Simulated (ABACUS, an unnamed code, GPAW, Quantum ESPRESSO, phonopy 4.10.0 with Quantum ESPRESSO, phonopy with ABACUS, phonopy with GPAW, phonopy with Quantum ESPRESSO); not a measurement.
# K3Al (Pm-3m): modes at Γ in several programs

Wanted: relaxed cell and Γ modes of K3Al (Pm-3m), from more than one program.

Program: Quantum ESPRESSO 7.5. Level of theory: DFT PBE, scalar-relativistic, plane waves, JTH PAW pseudopotentials (first level). Results are calculated unless marked as measured.

The structure was built from a prototype and need not be the compound's stable phase.

## (1) The structure

The structure is cubic, space group Pm-3m (No. 221). The conventional cell has a = 6.066 Å, b = 6.066 Å, c = 6.066 Å, α = 90.00°, β = 90.00°, γ = 90.00°. Nearest to Al lie 12 K at 4.29 Å. Nearest to K lie 8 K at 4.29 Å and 4 Al at 4.29 Å. Farther neighbours are not listed.

## (2) A probe with smearing

A cheap run with smearing and empty bands tells whether the crystal has a gap, which sets the smearing width and the k meshes later on.

This step: DFT PBE, scalar-relativistic, plane waves, PAW; PAW set soft_1 (unnamed code).

Input file input.yaml:

```yaml
crystal:
  lattice:
    - [6.06593935, 0.0, 0.0]
    - [0.0, 6.06593935, 0.0]
    - [0.0, 0.0, 6.06593935]
  atoms:
    - { symbol: Al, position: [0.0, 0.0, 0.0] }
    - { symbol: K, position: [0.0, 0.5, 0.5] }
    - { symbol: K, position: [0.5, 0.0, 0.5] }
    - { symbol: K, position: [0.5, 0.5, 0.0] }
kpoints:
  mp_grid: { grid: [4, 4, 4] }
hamiltonian:
  xc: pbe
  pseudopotentials: { kind: paw, paw: { folder: soft_1 } }
scf:
  occupations: { method: gaussian, width: 0.1 }
output:
  forces: true
  stress: true
  eigenvalues: true
```

On the command line:

```
> dft run input.yaml --threads 2 --pin off --max-ram 5120MiB --backend cpu --events-out ev --progress --plain --runs-dir out
```

Numbers of over 12 decimals in the logs are rounded to 6 here.

Log:

```text
Engine: dft, x86_64-unknown-linux-gnu
Pseudopotentials: kind: paw
Pseudopotential: Al, paw, valence charge 3, recommended cutoff 420 eV (normal), soft_1/Al.paw
Pseudopotential: K, paw, valence charge 9, recommended cutoff 420 eV (normal), soft_1/K.paw
Functional definition: PBE
  parameter kappa = 0.804
  parameter beta = 0.066725
  exchange = pbe_x(kappa = kappa, mu = beta*pi^2/3)
  correlation = pbe_c(beta = beta)
Crystal: 4 atoms, lattice volume = 223.200 Å³
Basis set: ecut = 420 eV, 4385 PW (Γ), exchange–correlation on 90×90×90 points (8 copies of the dense FFT grid, shifted against one another)
Bands: 19, of which v1, the nominal top of the filled ones, is band 15 counted from 1 (14 counted from 0)
Symmetry: 48 space group operations
Space group: Pm-3m (ITA 221), of the structure as read, at distance tolerance 6.1e-5 Å
k-points: 10 of 64
Non-local potential: Al, projectors of the file, l = 0: 2, l = 1: 2, l = 2: 1
[...]
E_smearing   = -0.009366  (= −TS)
  E_closure    = -0.000000  (closes the sum)
  Σ components = -5149.557652   (vs F -5149.557652, Δ=0.00e0)
--- Forces (eV/Å), atoms counted from 1 ---
  atom   1  Al    -0.00000000    -0.00000000    -0.00000000
  atom   2  K      0.00000000     0.00000000    -0.00000000
  atom   3  K      0.00000000    -0.00000000    -0.00000000
  atom   4  K      0.00000000    -0.00000000    -0.00000000
  max |Σ_I F_I| component: 3.54e-29 eV/Å
--- Stress (GPa, compression-positive) ---
       -0.794364       0.000000       0.000000
        0.000000      -0.794364       0.000000
        0.000000       0.000000      -0.794364
  P = ⅓ Tr σ = -0.7944 GPa (-7.944 kbar)
--- Band table (eV; the first three rows and the last of 10) ---
  k-point 0: bands = [... 11 lower, -13.1221, -2.2922, 1.4585, 2.6727, 2.6727, 2.6727, 3.7901, 3.7901]
  k-point 1: bands = [... 11 lower, -13.1248, -2.1798, 1.0921, 2.5363, 2.6767, 2.6767, 4.0583, 4.2413]
  k-point 2: bands = [... 11 lower, -13.1259, -2.0488, 0.6834, 2.6809, 2.6809, 3.0734, 3.4178, 4.4580]
  k-point 9: bands = [... 11 lower, -13.0942, -1.8465, 1.9746, 1.9746, 1.9746, 3.0240, 3.0240, 3.0240]
[key lines of the parts left out:]
SCF converged after 7 iterations
Free energy (F): -5149.557652 eV
Fermi energy:    2.113463 eV
```

The job ended after 1.9 s (2 threads of INTEL XEON PLATINUM 8581C at 2.30GHz (Emerald Rapids), shared host; peak memory 0.46 GiB; 2.6 s of CPU time).

Worked out from the results:

```yaml
pressure: -0.7944 GPa
volume_per_atom: 55.80 Å³
gap_on_the_k_mesh: 0 eV
```

No gap opens on this mesh, so smearing is kept; the start stands at -0.79 GPa.

## (3) Relaxing the cell, Quantum ESPRESSO PBE

A level has its own equilibrium cell, which is sought here; levels that aren't relaxed below take the first one's cell. Plane waves with JTH PAW potentials: the basis doesn't move with the atoms and converges with the cutoff.

This step: DFT PBE, scalar-relativistic, plane waves, JTH PAW pseudopotentials (Quantum ESPRESSO 7.5).

Input file relax.py:

```python
import os
import numpy as np
from ase.io import read, write
from ase.calculators.espresso import Espresso, EspressoProfile
from ase.constraints import FixSymmetry
from ase.optimize import BFGS
from ase.filters import FrechetCellFilter

def calculator(label):
    return Espresso(profile=EspressoProfile(command='mpirun -n 2 pw.x -nk 2', pseudo_dir=os.path.abspath('pseudo')), directory=label,
                    pseudopotentials={'Al': 'Al.upf', 'K': 'K.upf'}, kpts=(8, 8, 8),
                    input_data=dict(ecutwfc=54.0, ecutrho=270.0, occupations='smearing', smearing='fd', degauss=0.00735, conv_thr=1e-10,
                                    mixing_beta=0.7, electron_maxstep=200, tprnfor=True, tstress=True))

atoms = read('POSCAR')
atoms.set_constraint(FixSymmetry(atoms, symprec=1e-3))
atoms.calc = calculator('relax')
opt = BFGS(FrechetCellFilter(atoms), trajectory='relax.traj')
if not opt.run(fmax=0.002, steps=80):
    raise RuntimeError('relaxation not converged')
print('cell', atoms.cell.cellpar().round(4), 'volume per atom', round(atoms.get_volume() / len(atoms), 4))
```

Input file POSCAR:

```
Al K 
 1.0000000000000000
     6.0659393499999998    0.0000000000000000    0.0000000000000000
     0.0000000000000000    6.0659393499999998    0.0000000000000000
     0.0000000000000000    0.0000000000000000    6.0659393499999998
 Al  K  
   1   3
Direct
  0.0000000000000000  0.0000000000000000  0.0000000000000000
  0.0000000000000000  0.5000000000000000  0.5000000000000000
  0.5000000000000000  0.0000000000000000  0.5000000000000000
  0.5000000000000000  0.5000000000000000  0.0000000000000000
```

On the command line:

```
> python relax.py
```

Log:

```text
[clock times left out]
Step          Energy          fmax
BFGS:    0    -5148.999183        0.260418
BFGS:    1    -5149.002056        0.256321
BFGS:    2    -5149.081362        0.004705
BFGS:    3    -5149.081394        0.000794
cell [ 5.7699  5.7699  5.7699 90.     90.     90.    ] volume per atom 48.0234
```

Step by step:

| step | energy less that of the first step (eV) | volume (Å³) |
| --- | --- | --- |
| 1 | 0.0000 | 223.20 |
| 2 | -0.0029 | 222.58 |
| 3 | -0.0822 | 191.57 |
| 4 | -0.0822 | 192.09 |

| conventional cell, symmetrised | before | after | change |
| --- | --- | --- | --- |
| a (Å) | 6.066 | 5.770 | -4.9 % |
| b (Å) | 6.066 | 5.770 | -4.9 % |
| c (Å) | 6.066 | 5.770 | -4.9 % |
| volume (Å³/atom) | 55.80 | 48.02 | -13.9 % |

Final coordinates:

```xyz
4
Lattice="5.7699 0.0000 0.0000 0.0000 5.7699 0.0000 0.0000 0.0000 5.7699" Properties=species:S:1:pos:R:3 pbc="T T T"
Al    0.0000    0.0000    0.0000
K     0.0000    2.8850    2.8850
K     2.8850    0.0000    2.8850
K     2.8850    2.8850    0.0000
```

Worked out from the results:

```
volume per atom : 48.02 Å³
```

The cutoff is raised for this step, since the stress converges more slowly than the forces and a low one would shrink the cell.

## (4) Displaced cells, Quantum ESPRESSO PBE (own cell)

At the zone centre all cells move alike, so single atoms of the unit cell are moved, by 0.02 Å along the few directions that symmetry leaves unlike.

Input file forces.py:

```python
import os
import numpy as np
from ase.io import read, write
from ase.calculators.espresso import Espresso, EspressoProfile
from glob import glob

def calculator(label):
    return Espresso(profile=EspressoProfile(command='mpirun -n 2 pw.x -nk 2', pseudo_dir=os.path.abspath('pseudo')), directory=label,
                    pseudopotentials={'Al': 'Al.upf', 'K': 'K.upf'}, kpts=(8, 8, 8),
                    input_data=dict(ecutwfc=40.0, ecutrho=200.0, occupations='smearing', smearing='fd', degauss=0.00735, conv_thr=1e-10,
                                    mixing_beta=0.7, electron_maxstep=200, tprnfor=True, tstress=False))

forces = []
for name in sorted(glob('POSCAR-*')):
    atoms = read(name, format='vasp')
    atoms.calc = calculator(name.replace('POSCAR', 'disp'))
    forces.append(atoms.get_forces())
    print(name, 'energy', round(atoms.get_potential_energy(), 6), 'eV  largest force', round(float(abs(forces[-1]).max()), 5), 'eV/A', flush=True)
np.save('forces.npy', np.array(forces))
```

Input file POSCAR:

```
Al K 
 1.0000000000000000
     5.7699340000000028    0.0000000000000000    0.0000000000000000
     0.0000000000000000    5.7699340000000028    0.0000000000000000
     0.0000000000000000    0.0000000000000000    5.7699340000000028
 Al  K  
   1   3
Direct
  0.0000000000000000  0.0000000000000000  0.0000000000000000
  0.0000000000000000  0.5000000000000000  0.5000000000000000
  0.5000000000000000  0.0000000000000000  0.5000000000000000
  0.5000000000000000  0.5000000000000000  0.0000000000000000
```

Input file displace.py:

```python
import phonopy
from phonopy.interface.calculator import read_crystal_structure, write_supercells_with_displacements

cell, info = read_crystal_structure('POSCAR', interface_mode='vasp')
ph = phonopy.Phonopy(cell, supercell_matrix=[1, 1, 1], primitive_matrix='P')
ph.generate_displacements(distance=0.02)
write_supercells_with_displacements('vasp', ph.supercell, ph.supercells_with_displacements)
ph.save('phonopy_disp.yaml')
print(len(ph.supercells_with_displacements), 'displaced supercells of', len(ph.supercell), 'atoms')
```

On the command line:

```
> python displace.py
> python forces.py
```

Log:

```text
POSCAR-001 energy -5149.075213 eV  largest force 0.00908 eV/A
POSCAR-002 energy -5149.075119 eV  largest force 0.01768 eV/A
```

The largest force components lie between 0.0091 and 0.018 eV/Å. The forces are taken at 40 Ry, well under the cutoff of the relaxation, so they carry a larger basis error.

## (5) Force constants by phonopy, Quantum ESPRESSO PBE (own cell)

Forces over shifts give the constants, symmetry fills in the rest, and the drift of the forces is removed so that the acoustic modes vanish at Γ.

Input file phonons.py:

```python
import numpy as np
import phonopy

ph = phonopy.load('phonopy_disp.yaml', produce_fc=False, is_nac=False)
f = np.load('forces.npy')
ph.forces = f - f.mean(axis=1, keepdims=True)
ph.produce_force_constants()
ph.symmetrize_force_constants()
ph.run_qpoints([[0, 0, 0]])
print('THz', np.round(ph.qpoints.frequencies[0], 3))
ph.set_irreps([0, 0, 0], degeneracy_tolerance=0.05)
ph.show_irreps()
```

On the command line:

```
> python phonons.py
```

Log:

```text
THz [-0.     0.     0.     1.631  1.631  1.631  2.239  2.239  2.239  3.411
  3.411  3.411]

-------------------------------
  Irreducible representations
-------------------------------
q-point: [0. 0. 0.]
Point group: m-3m
Point group at q-point: m-3m

Original rotation matrices:

     1         2         3         4         5         6
 --------  --------  --------  --------  --------  --------
  1  0  0  -1  0  0   0 -1  0   0  1  0  -1  0  0   1  0  0
  0  1  0   0 -1  0   1  0  0  -1  0  0   0 -1  0   0  1  0
  0  0  1   0  0 -1   0  0  1   0  0 -1   0  0  1   0  0 -1

     7         8         9        10        11        12
 --------  --------  --------  --------  --------  --------
  0  1  0   0 -1  0   1  0  0  -1  0  0   0 -1  0   0  1  0
 -1  0  0   1  0  0   0 -1  0   0  1  0  -1  0  0   1  0  0
  0  0  1   0  0 -1   0  0 -1   0  0  1   0  0 -1   0  0  1

    13        14        15        16        17        18
 --------  --------  --------  --------  --------  --------
 -1  0  0   1  0  0   0  1  0   0 -1  0   0  0  1   0  0 -1
  0  1  0   0 -1  0   1  0  0  -1  0  0   1  0  0  -1  0  0
  0  0 -1   0  0  1   0  0 -1   0  0  1   0  1  0   0 -1  0

    19        20        21        22        23        24
 --------  --------  --------  --------  --------  --------
  0  0  1   0  0 -1   0  0  1   0  0 -1   0  0  1   0  0 -1
  0 -1  0   0  1  0  -1  0  0   1  0  0   0  1  0   0 -1  0
  1  0  0  -1  0  0   0 -1  0   0  1  0  -1  0  0   1  0  0

    25        26        27        28        29        30
 --------  --------  --------  --------  --------  --------
  0  0 -1   0  0  1   0  0 -1   0  0  1   0  0 -1   0  0  1
  1  0  0  -1  0  0   0 -1  0   0  1  0  -1  0  0   1  0  0
  0 -1  0   0  1  0  -1  0  0   1  0  0   0  1  0   0 -1  0

    31        32        33        34        35        36
 --------  --------  --------  --------  --------  --------
  0  0 -1   0  0  1   0  1  0   0 -1  0   1  0  0  -1  0  0
[...]
37        38        39        40        41        42
 --------  --------  --------  --------  --------  --------
[...]
43        44        45        46        47        48
 --------  --------  --------  --------  --------  --------
[...]
Transformation matrix:

 1.000  0.000  0.000
 0.000  1.000  0.000
 0.000  0.000  1.000

Rotation matrices after transformation matrix:

     E         i        C4        S4       C4^2       sgh
 --------  --------  --------  --------  --------  --------
[...]
C4        S4       C4^2       sgh       C2        sgd
 --------  --------  --------  --------  --------  --------
[...]
C4^2       sgh       C2        sgd       C3        S6
 --------  --------  --------  --------  --------  --------
[...]
C2        sgd       C3        S6        C4        S4
 --------  --------  --------  --------  --------  --------
[...]
C3        S6        C2        sgd       C3        S6
 --------  --------  --------  --------  --------  --------
[...]
C4        S4        C3        S6        C4        S4
 --------  --------  --------  --------  --------  --------
[...]
0  1  0   0 -1  0   0  0  1   0  0 -1   0  0  1   0  0 -1
  1  0  0  -1  0  0   1  0  0  -1  0  0   0 -1  0   0  1  0

    C3        S6        C2        sgd       C3        S6
 --------  --------  --------  --------  --------  --------
  0 -1  0   0  1  0  -1  0  0   1  0  0   0 -1  0   0  1  0
  0  0  1   0  0 -1   0  0  1   0  0 -1   0  0 -1   0  0  1
 -1  0  0   1  0  0   0  1  0   0 -1  0   1  0  0  -1  0  0

    C2        sgd       C3        S6        C4        S4
 --------  --------  --------  --------  --------  --------
 -1  0  0   1  0  0   0  1  0   0 -1  0   1  0  0  -1  0  0
  0  0 -1   0  0  1   0  0 -1   0  0  1   0  0 -1   0  0  1
  0 -1  0   0  1  0  -1  0  0   1  0  0   0  1  0   0 -1  0

Character table:

  1 (  -0.000): T1u
    ( 3,   0.0) ( 3, 180.0) ( 1,   0.0) ( 1, 180.0) ( 1, 180.0) ( 1,   0.0)
    ( 1,   0.0) ( 1, 180.0) ( 1, 180.0) ( 1,   0.0) ( 1, 180.0) ( 1,   0.0)
    ( 1, 180.0) ( 1,   0.0) ( 1, 180.0) ( 1,   0.0) ( 0,   0.0) ( 0,   0.0)
    ( 1, 180.0) ( 1,   0.0) ( 0,   0.0) ( 0,   0.0) ( 1,   0.0) ( 1, 180.0)
    ( 0,   0.0) ( 0,   0.0) ( 1, 180.0) ( 1,   0.0) ( 0,   0.0) ( 0,   0.0)
    ( 1,   0.0) ( 1, 180.0) ( 0,   0.0) ( 0,   0.0) ( 1,   0.0) ( 1, 180.0)
    ( 0,   0.0) ( 0,   0.0) ( 1, 180.0) ( 1,   0.0) ( 0,   0.0) ( 0,   0.0)
    ( 1, 180.0) ( 1,   0.0) ( 0,   0.0) ( 0,   0.0) ( 1,   0.0) ( 1, 180.0)

  4 (   1.631): T2u
    ( 3,   0.0) ( 3, 180.0) ( 1, 180.0) ( 1,   0.0) ( 1, 180.0) ( 1,   0.0)
    ( 1, 180.0) ( 1,   0.0) ( 1, 180.0) ( 1,   0.0) ( 1,   0.0) ( 1, 180.0)
    ( 1, 180.0) ( 1,   0.0) ( 1,   0.0) ( 1, 180.0) ( 0,   0.0) ( 0,   0.0)
    ( 1,   0.0) ( 1, 180.0) ( 0,   0.0) ( 0,   0.0) ( 1, 180.0) ( 1,   0.0)
    ( 0,   0.0) ( 0,   0.0) ( 1,   0.0) ( 1, 180.0) ( 0,   0.0) ( 0,   0.0)
    ( 1, 180.0) ( 1,   0.0) ( 0,   0.0) ( 0,   0.0) ( 1, 180.0) ( 1,   0.0)
    ( 0,   0.0) ( 0,   0.0) ( 1,   0.0) ( 1, 180.0) ( 0,   0.0) ( 0,   0.0)
    ( 1,   0.0) ( 1, 180.0) ( 0,   0.0) ( 0,   0.0) ( 1, 180.0) ( 1,   0.0)

  7 (   2.239): T1u
[...]
10 (   3.411): T1u
    ( 3,   0.0) ( 3, 180.0) ( 1,   0.0) ( 1, 180.0) ( 1, 180.0) ( 1,   0.0)
    ( 1,   0.0) ( 1, 180.0) ( 1, 180.0) ( 1,   0.0) ( 1, 180.0) ( 1,   0.0)
    ( 1, 180.0) ( 1,   0.0) ( 1, 180.0) ( 1,   0.0) ( 0,   0.0) ( 0,   0.0)
    ( 1, 180.0) ( 1,   0.0) ( 0,   0.0) ( 0,   0.0) ( 1,   0.0) ( 1, 180.0)
    ( 0,   0.0) ( 0,   0.0) ( 1, 180.0) ( 1,   0.0) ( 0,   0.0) ( 0,   0.0)
    ( 1,   0.0) ( 1, 180.0) ( 0,   0.0) ( 0,   0.0) ( 1,   0.0) ( 1, 180.0)
    ( 0,   0.0) ( 0,   0.0) ( 1, 180.0) ( 1,   0.0) ( 0,   0.0) ( 0,   0.0)
    ( 1, 180.0) ( 1,   0.0) ( 0,   0.0) ( 0,   0.0) ( 1,   0.0) ( 1, 180.0)
```

Numbers from this step:

```
highest optical zone-centre mode (no LO-TO term) : 113.8 cm⁻¹
lowest optical zone-centre mode                  : 54.41 cm⁻¹
```

No LO-TO term; unit eigenvectors of the mass-weighted matrix. Modes at Γ, with each element's share of the kinetic energy:

| mode | frequency (cm⁻¹) | symmetry | Al % | K % |
| --- | --- | --- | --- | --- |
| 1 | 0.0 | T1u | 19 | 81 |
| 2 | 0.0 | T1u | 19 | 81 |
| 3 | 0.0 | T1u | 19 | 81 |
| 4 | 54.4 | T2u | 0 | 100 |
| 5 | 54.4 | T2u | 0 | 100 |
| 6 | 54.4 | T2u | 0 | 100 |
| 7 | 74.7 | T1u | 81 | 19 |
| 8 | 74.7 | T1u | 81 | 19 |
| 9 | 74.7 | T1u | 81 | 19 |
| 10 | 113.8 | T1u | 1 | 99 |
| 11 | 113.8 | T1u | 1 | 99 |
| 12 | 113.8 | T1u | 1 | 99 |

Displacements in mode 5 (54.4 cm⁻¹), the largest set to 1:
```
Al1  0.00  0.00  0.00
K2   0.00 -0.02  0.14
K3   1.00  0.00 -0.14
K4  -1.00  0.02  0.00
```

Displacements in mode 12 (113.8 cm⁻¹), the largest set to 1:
```
Al1  0.11  0.00 -0.01
K2   1.00 -0.01  0.03
K3  -0.54  0.01  0.03
K4  -0.54 -0.01 -0.06
```

The lowest optical mode at Γ lies at 54 cm⁻¹.

## (6) Relaxing the cell, GPAW PBE

A level has its own equilibrium cell, which is sought here; levels that aren't relaxed below take the first one's cell. Plane waves don't move with the atoms and converge with the cutoff; the PAW setups add fixed atomic parts.

This step: DFT PBE, scalar-relativistic, plane waves, GPAW PAW setups (GPAW 26.7.0).

Input file relax.py:

```python
import os
import numpy as np
from ase.io import read, write
from gpaw import GPAW, PW, FermiDirac
from ase.constraints import FixSymmetry
from ase.optimize import BFGS
from ase.filters import FrechetCellFilter

def calculator(label):
    return GPAW(mode=PW(650), xc='PBE', kpts={'size': (8, 8, 8), 'gamma': True}, occupations=FermiDirac(0.1),
                convergence={'forces': 1e-4, 'density': 1e-7}, maxiter=200, txt=label + '.txt')

atoms = read('POSCAR')
atoms.set_constraint(FixSymmetry(atoms, symprec=1e-3))
atoms.calc = calculator('relax')
opt = BFGS(FrechetCellFilter(atoms), trajectory='relax.traj')
if not opt.run(fmax=0.002, steps=80):
    raise RuntimeError('relaxation not converged')
print('cell', atoms.cell.cellpar().round(4), 'volume per atom', round(atoms.get_volume() / len(atoms), 4))
```

POSCAR is that of step 4.

On the command line:

```
> mpirun -n 2 gpaw python relax.py
```

Log:

```text
[clock times left out]
Step          Energy          fmax
BFGS:    0       -6.209017        0.005455
BFGS:    1       -6.209019        0.005337
BFGS:    2       -6.209038        0.000019
cell [ 5.7647  5.7647  5.7647 90.     90.     90.    ] volume per atom 47.8939
cell [ 5.7647  5.7647  5.7647 90.     90.     90.    ] volume per atom 47.8939
```

Hardware: 2 MPI ranks.

Little changed from the start: no atom moved by 0.005 Å and no cell edge by 0.1 %.

Worked out from the results:

| Quantity | Value |
| --- | --- |
| volume per atom | 47.89 Å³ |

Its volume is 0.3 % below that of the first level. The cutoff is raised for this step, since the stress converges more slowly than the forces and a low one would shrink the cell.

## (7) Displaced cells, GPAW PBE (own cell)

Input file forces.py:

```python
import os
import numpy as np
from ase.io import read, write
from gpaw import GPAW, PW, FermiDirac
from glob import glob
from ase.parallel import parprint, world

def calculator(label):
    return GPAW(mode=PW(600), xc='PBE', kpts={'size': (8, 8, 8), 'gamma': True}, occupations=FermiDirac(0.1),
                convergence={'forces': 1e-4, 'density': 1e-7}, maxiter=200, txt=label + '.txt')

forces = []
for name in sorted(glob('POSCAR-*')):
    atoms = read(name, format='vasp')
    atoms.calc = calculator(name.replace('POSCAR', 'disp'))
    forces.append(atoms.get_forces())
    parprint(name, 'energy', round(atoms.get_potential_energy(), 6), 'eV  largest force', round(float(abs(forces[-1]).max()), 5), 'eV/A', flush=True)
if world.rank == 0:
    np.save('forces.npy', np.array(forces))
```

Input file POSCAR:

```
Al K 
 1.0000000000000000
     5.7647454000000025    0.0000000000000000    0.0000000000000000
     0.0000000000000000    5.7647454000000025    0.0000000000000000
     0.0000000000000000    0.0000000000000000    5.7647454000000025
 Al  K  
   1   3
Direct
  0.0000000000000000  0.0000000000000000  0.0000000000000000
  0.0000000000000000  0.5000000000000000  0.5000000000000000
  0.5000000000000000  0.0000000000000000  0.5000000000000000
  0.5000000000000000  0.5000000000000000  0.0000000000000000
```

displace.py is that of step 4.

On the command line:

```
> python displace.py
> mpirun -n 2 gpaw python forces.py
```

Log:

```text
POSCAR-001 energy -6.155384 eV  largest force 0.00909 eV/A
POSCAR-002 energy -6.155291 eV  largest force 0.01772 eV/A
```

Worked out from the results:

- net force left over, by displaced cell: 0, 1.00e-5 eV/Å

The largest force components lie between 0.0091 and 0.018 eV/Å.

[end of part 1 of 3]

[Host names and launcher messages were left out of these logs when they were recorded.]

[Logs are printed without paths, hosts, clocks, repeated set-up lines and the standing remarks that a program may print on its own settings, such as how far it seeks lower states.]

[Hosts, paths, dates, database ids (printed as entryN), source tags and the programs' standing remarks are cut or masked in the printed files.]
